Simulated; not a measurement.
**Mg_Ga (+1) in a 54-atom cell of GaN (F-43m)**

Aim: the structure, spin and electronic states of Mg_Ga in GaN (F-43m) with charge +1. The model is a cell of 54 host atoms with 1 Ga taken out and 1 Mg put in.

Method: plane-wave PAW DFT, r2SCAN; relaxation of a defect supercell at fixed charge in a uniform background.

**1. The structure**

The cell holds 54 atoms: 26 Ga, 27 N and 1 Mg. Cell: a = 9.542 Å, b = 9.542 Å, c = 9.542 Å, α = 60.0°, β = 60.0°, γ = 60.0°. It derives from GaN (space group F-43m). Nearest the centre at fractional (0.333, 0.667, 0.667): Mg35 at 0.00 Å, N30 at 1.95 Å, N18 at 1.95 Å, N34 at 1.95 Å, N36 at 1.95 Å, Ga33 at 3.18 Å, Ga17 at 3.18 Å, Ga29 at 3.18 Å. The cell carries charge +1.

Coordinates:

```xyz
54
Lattice="0.0000 6.7473 6.7473 6.7473 0.0000 6.7473 6.7473 6.7473 0.0000" Properties=species:S:1:pos:R:3 pbc="T T T"
Ga    0.0000    0.0000    0.0000
N     1.1245    1.1245    1.1245
Ga    2.2491    2.2491    0.0000
N     3.3736    3.3736    1.1245
Ga    4.4982    4.4982    0.0000
N     5.6227    5.6227    1.1245
Ga    2.2491    0.0000    2.2491
N     3.3736    1.1245    3.3736
Ga    4.4982    2.2491    2.2491
N     5.6227    3.3736    3.3736
Ga    6.7473    4.4982    2.2491
N     7.8718    5.6227    3.3736
Ga    4.4982    0.0000    4.4982
N     5.6227    1.1245    5.6227
Ga    6.7473    2.2491    4.4982
N     7.8718    3.3736    5.6227
Ga    8.9964    4.4982    4.4982
N    10.1209    5.6227    5.6227
Ga    0.0000    2.2491    2.2491
N     1.1245    3.3736    3.3736
Ga    2.2491    4.4982    2.2491
N     3.3736    5.6227    3.3736
Ga    4.4982    6.7473    2.2491
N     5.6227    7.8718    3.3736
Ga    2.2491    2.2491    4.4982
N     3.3736    3.3736    5.6227
Ga    4.4982    4.4982    4.4982
N     5.6227    5.6227    5.6227
Ga    6.7473    6.7473    4.4982
N     7.8718    7.8718    5.6227
Ga    4.4982    2.2491    6.7473
N     5.6227    3.3736    7.8718
Ga    6.7473    4.4982    6.7473
N     7.8718    5.6227    7.8718
Mg    8.9964    6.7473    6.7473
N    10.1209    7.8718    7.8718
Ga    0.0000    4.4982    4.4982
N     1.1245    5.6227    5.6227
Ga    2.2491    6.7473    4.4982
N     3.3736    7.8718    5.6227
Ga    4.4982    8.9964    4.4982
N     5.6227   10.1209    5.6227
Ga    2.2491    4.4982    6.7473
N     3.3736    5.6227    7.8718
Ga    4.4982    6.7473    6.7473
N     5.6227    7.8718    7.8718
Ga    6.7473    8.9964    6.7473
N     7.8718   10.1209    7.8718
Ga    4.4982    4.4982    8.9964
N     5.6227    5.6227   10.1209
Ga    6.7473    6.7473    8.9964
N     7.8718    7.8718   10.1209
Ga    8.9964    8.9964    8.9964
N    10.1209   10.1209   10.1209
```

The host's dielectric constants go in as inputs: 6.00 for the electrons alone, 10.56 with the ions, computed on the host (DFPT, PBEsol, on the r2SCAN cell), and a cell off the functional's own equilibrium shifts the ionic part.

The cell's shortest repeat is 9.5 Å.

**2. Relaxation, r2SCAN**

Random displacements of about 0.05 Å break the site symmetry at the start, so that the relaxation can reach a distorted minimum if there is one. Forces are taken on a 2×2×2 shifted mesh. The cell holds 1 electron fewer than the neutral one, with a uniform background that keeps it neutral on the whole.

A first try with fixed occupations did not converge (160 cycles in all, 4.1 min). This run has a Fermi–Dirac width of 0.01 eV.

Input file qp1.relax_smeared/input.yaml:

```yaml
crystal:
  lattice:
    - [0.0, 2.24909694, 2.24909694]
    - [2.24909694, 0.0, 2.24909694]
    - [2.24909694, 2.24909694, 0.0]
  atoms:
    - { symbol: Ga, position: [0.0, 0.0, 0.0] }
    - { symbol: "N", position: [0.25, 0.25, 0.25] }
  supercell: [3, 3, 3]
  defects: [{ substitution: { at: 34, symbol: Mg } }]
total_charge: 1
basis:
  ecutwfc: 500
  xc_grid: 2
hamiltonian:
  xc: r2scan
  pseudopotentials: { kind: paw, paw: { folder: soft_1 } }
kpoints:
  mp_grid: { grid: [2, 2, 2], shift: [0.5, 0.5, 0.5] }
scf:
  occupations: { method: fermi_dirac, width: 0.01 }
  max_iter: 80
output:
  forces: true
  charged_corrections:
    epsilon: 6.0
    static_epsilon: 10.56
    defect_position: [0.333333, 0.666667, 0.666667]
relax:
  f_tol: 0.02
  max_steps: 60
  random_displacement: { amplitude: 0.05, seed: 9602 }
checkpoint:
  write: "../qp1.relax_smeared.run"
  compress: false
  write_wavefunctions: false
  write_every: 100000
```

Launch:

```console
$ dft run input.yaml --threads 8 --pin off --max-ram 18841MiB --backend cpu --events-out ev --progress --plain --runs-dir out
```

Numbers of over 12 decimals in the logs are rounded to 6 here.

The log of the run:

```text
[... repeated set-up lines and file paths are left out, and long positions are rounded to six places ...]
Engine: dft, aarch64-unknown-linux-gnu
Pseudopotentials: kind: paw
Pseudopotential: Ga, paw, valence charge 13, recommended cutoff 500 eV (meta_gga), soft_1/Ga.paw
Pseudopotential: N, paw, valence charge 5, recommended cutoff 500 eV (meta_gga), soft_1/N.paw
Pseudopotential: Mg, paw, valence charge 10, recommended cutoff 500 eV (meta_gga), soft_1/Mg.paw
Functional definition: r2SCAN
  parameter k0 = 0.174
  parameter k1 = 0.065
  parameter a1 = 4.9479
  exchange = r2scan_x(k0 = k0, k1 = k1, a1 = a1)
  correlation = r2scan_c
Crystal: 54 atoms, lattice volume = 614.353 Å³
Basis set: ecut = 500 eV, 15593 PW (Γ), exchange–correlation on 144×144×144 points (8 copies of the dense FFT grid, shifted against one another)
Bands: 295, of which v1, the nominal top of the filled ones, is band 241 counted from 1 (240 counted from 0)
Symmetry: 1 space group operations
k-points: 4 of 8 (time reversal used)
Non-local potential: Ga, projectors of the file, l = 0: 2, l = 1: 2, l = 2: 3, l = 3: 1
Non-local potential: N, projectors of the file, l = 0: 2, l = 1: 2, l = 2: 1
Non-local potential: Mg, projectors of the file, l = 0: 3, l = 1: 2, l = 2: 1
PAW form: soft (Blöchl's): semilocal exchange-correlation on the pseudo side does not see the compensation charge
PAW frozen core: Ga, regenerated for the run's functional (the file was generated under x = pbe(κ = 0.804, μ = 0.219515), c = pbe(β = 0.066725))
PAW frozen core: N, regenerated for the run's functional (the file was generated under x = pbe(κ = 0.804, μ = 0.219515), c = pbe(β = 0.066725))
PAW frozen core: Mg, regenerated for the run's functional (the file was generated under x = pbe(κ = 0.804, μ = 0.219515), c = pbe(β = 0.066725))
PAW one-centre angular grid: Ga, 590 points (default); XC on 160 Gauss nodes
PAW one-centre angular grid: N, 302 points (default); XC on 160 Gauss nodes
PAW one-centre angular grid: Mg, 302 points (default); XC on 224 Gauss nodes
Initial density: superposition of atomic densities (chi_scale 0.1, normalization cell, long waves kept (reshape's long-wave potential 0.07 eV rms))
Initial wavefunctions: pseudopotential atomic-orbital guess
Functional: x = r2scan, c = r2scan; τ floored in thin density (d = 2e-4 eV/Å³)
SCF iter   1: F=—  HF=-110919.442730 eV  |F-HF|=—  |Δ(HF+E_count)|=         —  Δρ=1.20e-1  dr2=6.94e1  dr2_τ=7.32e0  ethr=3.10e-3  ⟨swp⟩=5.0  Hψ=3689  notcnv=0  defer=27
preconditioner: auto → Kerker (q_TF=auto, 2.620 Å⁻¹)  [metal: Δε(μ)=0.016 eV  Ē_g=17.840 eV  σ=0.010 eV  W_gap=0.35  n_scr=168 (ndim 8)  ℏωp=32.6 eV  f_vac=0.000  D(μ)=28.62/eV (n_scr^D=258)]
SCF iter   2: F=—  HF=-110905.085873 eV  |F-HF|=—  |Δ(HF+E_count)|=    1.44e1  Δρ=5.84e-2  dr2=1.54e1  dr2_τ=6.78e-1  ethr=3.10e-3  ⟨swp⟩=2.2  Hψ=2331  notcnv=0  defer=195
SCF iter   3: F=—  HF=-110904.763343 eV  |F-HF|=—  |Δ(HF+E_count)|=   3.23e-1  Δρ=1.84e-2  dr2=2.37e0  dr2_τ=1.13e-1  ethr=3.10e-3  ⟨swp⟩=2.2  Hψ=1306  notcnv=0  defer=195
SCF iter   4: F=—  HF=-110904.764286 eV  |F-HF|=—  |Δ(HF+E_count)|=   9.43e-4  Δρ=8.40e-3  dr2=4.86e-1  dr2_τ=3.60e-2  ethr=4.91e-4  ⟨swp⟩=2.5  Hψ=1842  notcnv=0  defer=135
automatic band count: iteration 4 solves 280 bands in place of 295: the levels show a gap, and the empty bands left out lie too high to hold charge; the band table lists the bands solved (type scf.n_extra_bands for more)
SCF iter   5: F=—  HF=-110904.778370 eV  |F-HF|=—  |Δ(HF+E_count)|=   1.41e-2  Δρ=4.01e-3  dr2=1.68e-1  dr2_τ=1.10e-2  ethr=1.01e-4  ⟨swp⟩=6.0  Hψ=3622  notcnv=0  defer=142
automatic band count: iteration 5 solves 295 bands in place of 280: the levels no longer show a gap clear of their residuals, so the SCF keeps every band
SCF iter   6: F=—  HF=-110904.776524 eV  |F-HF|=—  |Δ(HF+E_count)|=   1.85e-3  Δρ=1.96e-3  dr2=3.80e-2  dr2_τ=2.45e-3  ethr=3.48e-5  ⟨swp⟩=2.0  Hψ=1392  notcnv=0  defer=191
SCF iter   7: F=—  HF=-110904.771345 eV  |F-HF|=—  |Δ(HF+E_count)|=   5.18e-3  Δρ=6.42e-4  dr2=1.26e-2  dr2_τ=3.61e-4  ethr=7.88e-6  ⟨swp⟩=2.0  Hψ=1870  notcnv=0  defer=191
SCF iter   8: F=—  HF=-110904.770319 eV  |F-HF|=—  |Δ(HF+E_count)|=   1.03e-3  Δρ=4.17e-4  dr2=3.08e-3  dr2_τ=9.10e-5  ethr=2.61e-6  ⟨swp⟩=2.0  Hψ=1978  notcnv=0  defer=191
SCF iter   9: F=—  HF=-110904.769576 eV  |F-HF|=—  |Δ(HF+E_count)|=   7.42e-4  Δρ=1.95e-4  dr2=8.00e-4  dr2_τ=2.55e-5  ethr=6.39e-7  ⟨swp⟩=2.0  Hψ=1962  notcnv=0  defer=191
SCF iter  10: F=—  HF=-110904.769495 eV  |F-HF|=—  |Δ(HF+E_count)|=   8.12e-5  Δρ=8.78e-5  dr2=1.04e-4  dr2_τ=3.10e-6  ethr=1.66e-7  ⟨swp⟩=2.0  Hψ=1850  notcnv=0  defer=191
SCF iter  11: F=—  HF=-110904.769504 eV  |F-HF|=—  |Δ(HF+E_count)|=   8.70e-6  Δρ=5.13e-5  dr2=2.02e-5  dr2_τ=1.81e-6  ethr=2.17e-8  ⟨swp⟩=2.0  Hψ=1954  notcnv=0  defer=191
SCF iter  12: F=-110904.769497 eV  HF=-110904.769501 eV  |F-HF|=4.08e-6  |Δ(HF+E_count)|=   2.50e-6  Δρ=2.16e-5  dr2=5.63e-6  dr2_τ=3.07e-7  ethr=2.07e-9  ⟨swp⟩=4.0  Hψ=3696  notcnv=0
SCF 1 converged in 12 iterations: F = -110904.769497 eV  dr2 = 5.63e-6
  greatest PAW one-centre occupation: 1.000 electrons in one spin orbital (limit 2), on the Mg atom at site 34 (counted from 0), in its partial waves of l = 0
relax step   1: F+E_penalty+E_count = -110904.76949699 eV  Δ(F+E_penalty+E_count) = +0.000e0 eV  max|allowed force component| = 1.625e0 eV/Å  Δτ_max = 0.0000 Å  (12 SCF iters, dr2 threshold 1.00e-5 eV, accepted)
[... the SCF cycles and remarks between the steps are left out from here to the last step ...]
relax step   2: F+E_penalty+E_count = -110905.79352268 eV  Δ(F+E_penalty+E_count) = -1.024e0 eV  max|allowed force component| = 8.757e-1 eV/Å  Δτ_max = 0.0649 Å  (8 SCF iters, dr2 threshold 1.00e-4 eV, accepted)
relax step   3: F+E_penalty+E_count = -110906.12801127 eV  Δ(F+E_penalty+E_count) = -3.345e-1 eV  max|allowed force component| = 7.831e-2 eV/Å  Δτ_max = 0.0571 Å  (7 SCF iters, dr2 threshold 4.79e-5 eV, accepted)
SCF iter   1: F=—  HF=-110906.129146 eV  |F-HF|=—  |Δ(HF+E_count)|=         —  Δρ=7.80e-4  dr2=3.43e-3  dr2_τ=2.46e-3  ethr=4.40e-6  ⟨swp⟩=3.5  Hψ=2322  notcnv=0  defer=129
automatic band count: iteration 1 solves 280 bands in place of 295: the levels show a gap, and the empty bands left out lie too high to hold charge; the band table lists the bands solved (type scf.n_extra_bands for more)
SCF iter   2: F=—  HF=-110906.129694 eV  |F-HF|=—  |Δ(HF+E_count)|=   5.48e-4  Δρ=5.00e-4  dr2=1.79e-3  dr2_τ=2.24e-4  ethr=7.12e-7  ⟨swp⟩=2.0  Hψ=2171  notcnv=0  defer=129
SCF iter   3: F=—  HF=-110906.129524 eV  |F-HF|=—  |Δ(HF+E_count)|=   1.70e-4  Δρ=2.44e-4  dr2=1.67e-4  dr2_τ=1.12e-5  ethr=3.70e-7  ⟨swp⟩=2.0  Hψ=1849  notcnv=0  defer=129
SCF iter   4: F=—  HF=-110906.129545 eV  |F-HF|=—  |Δ(HF+E_count)|=   2.18e-5  Δρ=5.93e-5  dr2=2.32e-5  dr2_τ=2.02e-6  ethr=3.47e-8  ⟨swp⟩=2.0  Hψ=1957  notcnv=0  defer=129
SCF iter   5: F=—  HF=-110906.129502 eV  |F-HF|=—  |Δ(HF+E_count)|=   4.35e-5  Δρ=3.91e-5  dr2=1.43e-5  dr2_τ=1.37e-6  ethr=4.81e-9  ⟨swp⟩=2.0  Hψ=1957  notcnv=0  defer=129
SCF iter   6: F=—  HF=-110906.129501 eV  |F-HF|=—  |Δ(HF+E_count)|=   6.59e-7  Δρ=1.24e-5  dr2=9.14e-7  dr2_τ=1.07e-7  ethr=2.97e-9  ⟨swp⟩=2.0  Hψ=1843  notcnv=0  defer=129
SCF iter   7: F=—  HF=-110906.129501 eV  |F-HF|=—  |Δ(HF+E_count)|=   4.32e-8  Δρ=4.62e-6  dr2=1.50e-7  dr2_τ=1.48e-8  ethr=1.90e-10  ⟨swp⟩=2.0  Hψ=1849  notcnv=0  defer=129
SCF iter   8: F=-110906.129501 eV  HF=-110906.129501 eV  |F-HF|=6.87e-9  |Δ(HF+E_count)|=   1.94e-8  Δρ=1.57e-6  dr2=1.63e-8  dr2_τ=1.38e-9  ethr=2.07e-11  ⟨swp⟩=3.0  Hψ=3068  notcnv=0
SCF 4 converged in 8 iterations: F = -110906.129501 eV  dr2 = 1.63e-8
relax step   4: F+E_penalty+E_count = -110906.12950132 eV  Δ(F+E_penalty+E_count) = -1.490e-3 eV  max|allowed force component| = 1.777e-2 eV/Å  Δτ_max = 0.0061 Å  (8 SCF iters, accepted)
NSCF: frozen V_eff on 4 k-points
the band table was solved once a step of the walk had ended and its energy, with any forces and stress, was formed, with the checks that follow a solve (4252 applications of the Hamiltonian). They found nothing against the state; [...]
iter 1 solved again at ethr=3.38e-12 eV; its pass at ethr=3.10e-3 eV (dr2=1.63e-8 eV) is discarded
SCF iter   1: F=—  HF=-110906.129501 eV  |F-HF|=—  |Δ(HF+E_count)|=         —  Δρ=1.56e-6  dr2=1.63e-8  dr2_τ=1.38e-9  ethr=3.38e-12  ⟨swp⟩=2.0  Hψ=4249  notcnv=0  defer=60
SCF iter   2: F=-110906.129501 eV  HF=-110906.129501 eV  |F-HF|=1.47e-9  |Δ(HF+E_count)|=   8.82e-9  Δρ=1.08e-6  dr2=8.12e-9  dr2_τ=5.82e-10  ethr=3.38e-12  ⟨swp⟩=10.0  Hψ=4580  notcnv=0
SCF 5 converged in 2 iterations: F = -110906.129501 eV  dr2 = 8.12e-9
NSCF: frozen V_eff on 4 k-points
the band table was solved once a step of the walk had ended and its energy, with any forces and stress, was formed, with the checks that follow a solve (3561 applications of the Hamiltonian). They found nothing against the state; [...]
SCF converged after 2 iterations
Free energy (F): -110906.129501 eV
Harris-Foulkes:  -110906.129501 eV  (|F-HF|=1.47e-9)
Internal energy: -110906.119916 eV  (E = F + TS)
E sigma→0 (E₀):  -110906.124708 eV
Entropy (-TS):   -0.009586 eV (-0.178 meV/atom)
Fermi energy:    9.094096 eV
--- Per-component energies (eV) ---
  E_band       = -756.090750
  E_kinetic    = 6435.414766
  E_local      = -38620.814754  (includes V_loc(G=0)·N_el)
  E_nonlocal   = -1149.988041
  E_hartree    = 23972.520527
  E_xc         = -3086.107530
  E_vxc        = -3746.301434  (∫ρ·V_xc dr)
  E_paw        = -56104.939354  (= ΣΔE_a)
  E_vpaw       = -11824.781059  (= ΣTr[D̂ρ^β])
  E_aug_tail   = 0.000457  (compensation charges beyond the density's cutoff)
  E_vtau       = 205.337862  (kinetic-family band-sum trace: ∫τ·v_τ [+ j·A + Jᵃ·Aᵃ] dr)
  E_ewald      = -42334.401830
  E_core_change = -17.804157  (= ΣΔE_core)
  E_smearing   = -0.009586  (= −TS)
  E_closure    = 0.000000  (closes the sum)
  E_deformation_potential = 17.990634  (in the stress; not in F)
  Σ components = -110906.129501   (vs F -110906.129501, Δ=0.00e0)
--- Forces (eV/Å), atoms counted from 1 ---
  atom   1  Ga    -0.00344404     0.00307396    -0.00100138
  atom   2  N     -0.00257321    -0.00265170     0.00326024
  [... 14 atoms left out ...]
  atom  17  Ga     0.00437002     0.00187755    -0.00275010
  atom  18  N      0.00011586    -0.00680271    -0.00759858
  [... 6 atoms left out ...]
  atom  25  Ga     0.00789533    -0.00704262     0.00254525
  [... 3 atoms left out ...]
  atom  29  Ga     0.00876370    -0.00029775     0.00075654
  atom  30  N     -0.00308146     0.00016373    -0.00904359
  [... 2 atoms left out ...]
  atom  33  Ga    -0.00025453     0.00600415     0.00006732
  atom  34  N      0.00346955    -0.00248166    -0.00665787
  atom  35  Mg    -0.00552734     0.01772807     0.01634242
  atom  36  N     -0.00431049    -0.01155503    -0.01159399
  [... 10 atoms left out ...]
  atom  47  Ga     0.00280632     0.00273626     0.00857701
  [... 7 atoms left out ...]
  max |Σ_I F_I| component: 9.35e-3 eV/Å
--- Charged-cell corrections in eV (Makov–Payne, q = +1.000 e, ε = 10.560) ---
  F (periodic)     = -110906.129501  (uncorrected; the corrections below are reported, never added to it)
  E_corr1          = +0.231646  (monopole, q²α_M/2εL)
  F Makov-Payne    = -110905.897855  (F + E_corr1; no measured alignment; for a localised charge, not one spread in a band: unchecked)
  no potential alignment in this run, which stands beside a crystal: run the host's input off dft write-host-input, and read the two finished runs by dft place-levels (neither reads a slab, a wire or a sheet, whose cell leaves a vacuum)
--- Band table (eV) ---
  k-point 0: bands = ["-66.1058", "-31.2298", "-31.2291", "-31.2137", [... 287 left out ...] "18.5800", "18.8176", "18.9410", "19.6949"]
  k-point 1: bands = ["-66.1058", "-31.2298", "-31.2291", "-31.2137", [... 287 left out ...] "18.4100", "18.4231", "19.0644", "19.2617"]
  [... further k-points left out ...]
--- Relaxed structure (4 steps of the walk, 4 accepted, 0 SCFs on fresh bases) ---
  F+E_penalty+E_count = -110906.12950132 eV   max|allowed force component| = 1.777e-2 eV/Å
  atoms:
    - { symbol: Ga, position: [-0.001193, 0.000254, 0.001012] }
    - { symbol: N, position: [0.081802, 0.083580, 0.084432] }
    [... 14 atoms left out ...]
    - { symbol: Ga, position: [-0.002082, 0.667611, 0.668420] }
    - { symbol: N, position: [0.069684, 0.754046, 0.754855] }
    [... 6 atoms left out ...]
    - { symbol: Ga, position: [0.332253, 0.333905, 0.000567] }
    [... 3 atoms left out ...]
    - { symbol: Ga, position: [0.332369, 0.333194, 0.668366] }
    - { symbol: N, position: [0.418647, 0.405218, 0.754727] }
    [... 2 atoms left out ...]
    - { symbol: Ga, position: [0.332289, 0.667597, 0.334008] }
    - { symbol: N, position: [0.418695, 0.753972, 0.405855] }
    - { symbol: Mg, position: [0.331493, 0.667279, 0.667945] }
    - { symbol: N, position: [0.417964, 0.753236, 0.753963] }
    [... 10 atoms left out ...]
    - { symbol: Ga, position: [0.664411, 0.333983, 0.668268] }
    [... 7 atoms left out ...]
```

It took 2.1 min on 8 threads of Arm Neoverse V2, shared host; peak memory 4.8 GiB; 16 min of CPU time.

Relaxation path:

```
step  energy less that of the first step (eV)  largest force component (eV/Å)
   1                                   0.0000                          1.6246
   2                                  -1.0240                          0.8757
   3                                  -1.3585                          0.0783
   4                                  -1.3600                          0.0178
```

The atoms that moved most (Å, from the sites as typed, ahead of the random displacement, the mean shift of all atoms taken out):

```
atom      dx      dy      dz  length
 N18   0.050  -0.056  -0.056   0.094
 N34  -0.056  -0.056   0.049   0.093
 N30  -0.055   0.049  -0.055   0.092
 N36   0.039   0.039   0.039   0.068
Ga31  -0.004  -0.004   0.015   0.016
Ga53   0.015  -0.004  -0.004   0.016
Ga23  -0.004   0.015  -0.003   0.016
Ga17   0.008   0.001   0.001   0.009
```

The largest force component ends at 0.0178 eV/Å, within the tolerance of 0.02 eV/Å. The energy fell by 1.36 eV, counted from the randomly displaced start.

Neighbours of Mg35 at the end:

```
atom  distance (Å)
 N36         2.014
 N18         2.040
 N30         2.042
 N34         2.042
Ga23         3.173
Ga31         3.173
 Ga5         3.175
Ga53         3.175
Ga13         3.176
Ga21         3.176
Ga25         3.178
Ga51         3.178
Ga47         3.179
Ga17         3.179
Ga33         3.181
Ga29         3.182
```

**3. Results**

| Item | Value |
| --- | --- |
| charge | +1 |
| total moment | none, the run has no spin polarisation |
| energy gained in the first finished relaxation of this state as set up | 1.36 eV, from the randomly displaced start |
| largest displacement from the ideal sites | 0.09 Å |
| neighbours of Mg35 | N 2.01, N 2.04, N 2.04, N 2.04, Ga 3.17, Ga 3.17, Ga 3.18, Ga 3.18, Ga 3.18, Ga 3.18, Ga 3.18, Ga 3.18, Ga 3.18, Ga 3.18 Å |
| move of Mg35 off its site | 0.00 Å |

What this shows: At charge +1 the cell relaxes by 1.36 eV from its start (a figure that depends in part on that start) in its first finished relaxation; after the last one (r2SCAN) atoms stand up to 0.09 Å from the ideal sites. The energy fell by 1.360 eV from the randomly displaced start; against the sites as typed, N18 ends farthest off, by 0.09 Å, once the mean shift is taken out. Fixed occupations did not converge here, and a width of 0.01 eV did. The character of the states at the filling edge was not obtained, because no run with that analysis finished for this charge. Limits: r2SCAN makes the gap too small and tends to spread out bound carriers.

[Logs are printed without paths, hosts, clocks, repeated set-up lines and the standing remarks that a program may print on its own settings, such as how far it seeks lower states.]

[Hosts, paths, dates, database ids (printed as entryN), source tags and the programs' standing remarks are cut or masked in the printed files.]

[A defect's name tells the site on which it was built; relaxed atoms can leave that site.]

[For some hosts the program warned that the k-mesh of the response run may be too coarse for force constants and the static dielectric constant; such warnings are not shown here.]
